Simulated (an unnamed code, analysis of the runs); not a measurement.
# A defect in a wire: Ta wire along [110], 5 atoms a period, W in place of one Ta, part 2 of 2

What does the defect do to the conductance?

unnamed code; DFT PBE, plane waves, PAW; relaxation of a wire's period (the session's first sound run).

So far, conductance of the junction (G₀): step 5 (transmission between the leads) 1.50. Also conductance of the lead as this run defines it (G₀): step 3 (the perfect wire) 2.04.

### Step 6. Landauer integrals

This step: Landauer integrals over the computed T(E), interpolated linearly between its energies (analysis of the runs above).

Conductance and thermopower are moments of T(E) over the thermal window; sliding the window along E stands for a gate that leaves T(E) rigid.

This step gave:

- conductance at 300 K, interpolated from T(E): 1.495 G₀
- thermopower at 300 K: 0.4745 μV/K
- Lorenz number over L0: 0.8991

T(E) held rigid; rough near sharp steps of T(E). The conductance at 300 K by shift of the leads' level:

shift of the leads' level (eV), conductance at 300 K (G₀) and a bar from the least value:
```
   -0.900       0.62 
   -0.850       0.83 ###
   -0.800       1.46 #############
   -0.750       2.17 #######################
   -0.700       2.56 #############################
   -0.650       2.62 ##############################
   -0.600       2.54 #############################
   -0.550       2.39 ###########################
   -0.500       2.22 ########################
   -0.450       2.07 ######################
   -0.400       1.92 ###################
   -0.350       1.63 ###############
   -0.300       1.30 ##########
   -0.250       1.15 ########
   -0.200       0.99 ######
   -0.150       1.04 ######
   -0.100       1.24 #########
   -0.050       1.44 ############
    0.000       1.50 #############
    0.050       1.43 ############
    0.100       1.29 ##########
    0.150       1.12 ########
    0.200       1.03 ######
    0.250       1.00 ######
    0.300       1.01 ######
    0.350       1.08 #######
    0.400       1.35 ###########
    0.450       1.58 ##############
    0.500       1.60 ###############
    0.550       1.72 ################
    0.600       1.92 ###################
    0.650       1.82 ##################
    0.700       1.57 ##############
    0.750       1.20 #########
    0.800       1.08 #######
    0.850       1.34 ###########
    0.900       1.79 ##################
```

T(E) held rigid; rough near sharp steps of T(E). Table of thermopower at 300 K by shift of the leads' level:

| shift of the leads' level (eV) | thermopower at 300 K (μV/K) |
| --- | --- |
| -0.900 | 23.7 |
| -0.800 | -67.5 |
| -0.750 | -36.9 |
| -0.650 | 0.692 |
| -0.550 | 9.78 |
| -0.450 | 10.5 |
| -0.400 | 16.2 |
| -0.300 | 25.1 |
| -0.200 | 9.35 |
| -0.150 | -18.1 |
| -0.050 | -12.5 |
| 0.050 | 10.3 |
| 0.150 | 17.3 |
| 0.200 | 8.04 |
| 0.300 | -4.99 |
| 0.400 | -30.7 |
| 0.450 | -9.81 |
| 0.550 | -15.5 |
| 0.650 | 13.5 |
| 0.750 | 31.0 |
| 0.800 | -9.37 |
| 0.900 | -29.5 |

The two levels move by half the bias each and T(E) is held rigid. Table of current from the zero-bias T(E) by bias:

| bias (V) | current from the zero-bias T(E) (μA) |
| --- | --- |
| 0.000 | 0 |
| 0.100 | 11.4 |
| 0.200 | 22.0 |
| 0.300 | 31.0 |
| 0.400 | 39.0 |
| 0.500 | 47.1 |
| 0.600 | 55.7 |
| 0.700 | 65.3 |
| 0.800 | 76.9 |
| 0.900 | 90.4 |
| 1.000 | 105 |
| 1.100 | 120 |
| 1.200 | 137 |
| 1.300 | 154 |
| 1.400 | 171 |
| 1.500 | 186 |
| 1.600 | 197 |
| 1.700 | 206 |
| 1.800 | 215 |
| 1.900 | 225 |

By hand, Mott's formula: S = −(π²k²T/3e) d ln T/dE, and π²k²T/3e = 7.33 μV/K × eV at 300 K. The computed T is 1.49 at -0.070 eV and 1.43 at +0.070 eV, so d ln T/dE ≈ -0.327 per eV and S ≈ 2.39 μV/K, against 0.475 from the integrals.

The thermopower is 0.475 μV/K. The Lorenz ratio is 0.90, where the Wiedemann-Franz law gives 1. Moving the level by up to 0.1 eV either way gives -24 to 18 μV/K.

### Step 7. The same system on other settings

This step: DFT PBE, plane waves, PAW; channels and complex bands of a perfect wire; changed: hamiltonian.dispersion = "d3bjatm", crystal.symmetry = {"detect": false} (unnamed code).

System of this step: Ta wire along [110], 5 atoms a period. The cell holds 5 atoms: 5 Ta. Its edges and angles: a = 10.120 Å, b = 11.495 Å, c = 4.178 Å, α = 90.0°, β = 90.0°, γ = 90.0°. Vacuum lies along a and b. The structure's axis is c.

The atoms of the run on the perfect lead are kept and the input is varied, to see whether the result depends on it.

The input, input.yaml:

```yaml
crystal:
  lattice:
    - [10.12, 0.0, 0.0]
    - [0.0, 11.495, 0.0]
    - [0.0, 0.0, 4.178332727]
  atoms:
    - { symbol: Ta, position: [0.5, 0.500008222, 0.0] }
    - { symbol: Ta, position: [0.341461823, 0.500008222, 0.5] }
    - { symbol: Ta, position: [0.5, 0.327172434, 0.5] }
    - { symbol: Ta, position: [0.5, 0.67284401, 0.5] }
    - { symbol: Ta, position: [0.658538177, 0.500008222, 0.5] }
  symmetry: { detect: false }
kpoints:
  mp_grid: { grid: [1, 1, 20] }
scf:
  occupations: { method: fermi_dirac, width: 0.05 }
hamiltonian:
  xc: pbe
  dispersion: d3bjatm
output:
  transmission:
    e_range: [-1.26, 1.26]
    de: 0.035
    kmesh: [1, 1]
    reduced_basis: true
    leads: [[0, 0]]
basis:
  ecutwfc: "350 eV"
```

Run with:

```
dft run input.yaml --threads 4 --pin off --max-ram 16384MiB --backend cpu --events-out ev --progress --plain --runs-dir out
```

The job ended after 93 s (4 threads of Arm Neoverse V1, shared host; peak memory 1.4 GiB; 5.4 min of CPU time).

This step gave:

| Item | Value |
| --- | --- |
| energy at zero smearing | -49649.5189 eV |

The open channels of the lead, one spin by energy, zero at the Fermi level:

| energy (eV) | open channels of the lead, one spin |
| --- | --- |
| -1.26 | 4 |
| -1.19 | 4 |
| -1.12 | 3 |
| -1.05 | 2 |
| -0.98 | 2 |
| -0.91 | 1 |
| -0.84 | 3 |
| -0.77 | 5 |
| -0.70 | 5 |
| -0.63 | 4 |
| -0.59 | 4 |
| -0.53 | 4 |
| -0.46 | 4 |
| -0.39 | 4 |
| -0.32 | 3 |
| -0.24 | 3 |
| -0.17 | 4 |
| -0.10 | 4 |
| -0.04 | 2 |
| 0.00 | 2 |
| 0.04 | 2 |
| 0.10 | 2 |
| 0.17 | 1 |
| 0.24 | 1 |
| 0.32 | 1 |
| 0.39 | 1 |
| 0.46 | 3 |
| 0.53 | 3 |
| 0.59 | 3 |
| 0.63 | 2 |
| 0.70 | 2 |
| 0.77 | 1 |
| 0.84 | 3 |
| 0.91 | 4 |
| 0.98 | 4 |
| 1.05 | 4 |
| 1.12 | 4 |
| 1.19 | 5 |
| 1.26 | 5 |

It took 93 s against 90 s for the run it varies, and the conductance is 2.04 G₀ against 2.04 G₀.

The channels at the energy nearest the Fermi level, one spin and conductance of the lead as this run defines it stay within 0.2 % plus 0.001 of the run it varies.

Against step 3 (now other symmetry setting), the conductance of the lead as this run defines it stays at 2.04 G₀.

### Step 8. What came out

| Item | Value |
| --- | --- |
| conductance of the perfect wire | 2.04 G₀ |
| conductance, W in place of one Ta | 1.50 G₀ |
| thermopower, W in place of one Ta | 0.475 μV/K |

What this shows: Summed over the computed window, 55 % of the lead's open channels pass the defect; the conductance at 300 K is 1.50 G₀. With W in place of one Ta, 74 % of the conductance of that run's own lead (2.03 G₀) is left. Transport is coherent and elastic here: the atoms are frozen, so scattering by vibrations plays no part. With W in place of one Ta several atoms of the wire itself moved far in the relaxation, so the changed stretch between the held leads may scatter as well as the defect. The free region is short: held atoms still bear up to 0.6 eV/Å after a relaxation. Spin-orbit coupling is left out, which matters for the bands of heavy atoms. In 1 run the program finds the step of the lead's Hamiltonian too large, so longer leads may change the transmission. One term of the program's error estimate for a conductance, of a junction or of the perfect wire, reaches 12 % in this session. A junction with open d shells ran without spin, after the few moments seeded in its relaxation died away; moments on all d atoms were not tried. A cutoff under the files' recommended one was taken to save time; its effect on T(E) was not tested here.

[Logs are printed without paths, hosts, clocks, repeated set-up lines and the standing remarks that a program may print on its own settings, such as how far it seeks lower states.]

[Hosts, paths, dates, database ids (printed as entryN), source tags and the programs' standing remarks are cut or masked in the printed files.]
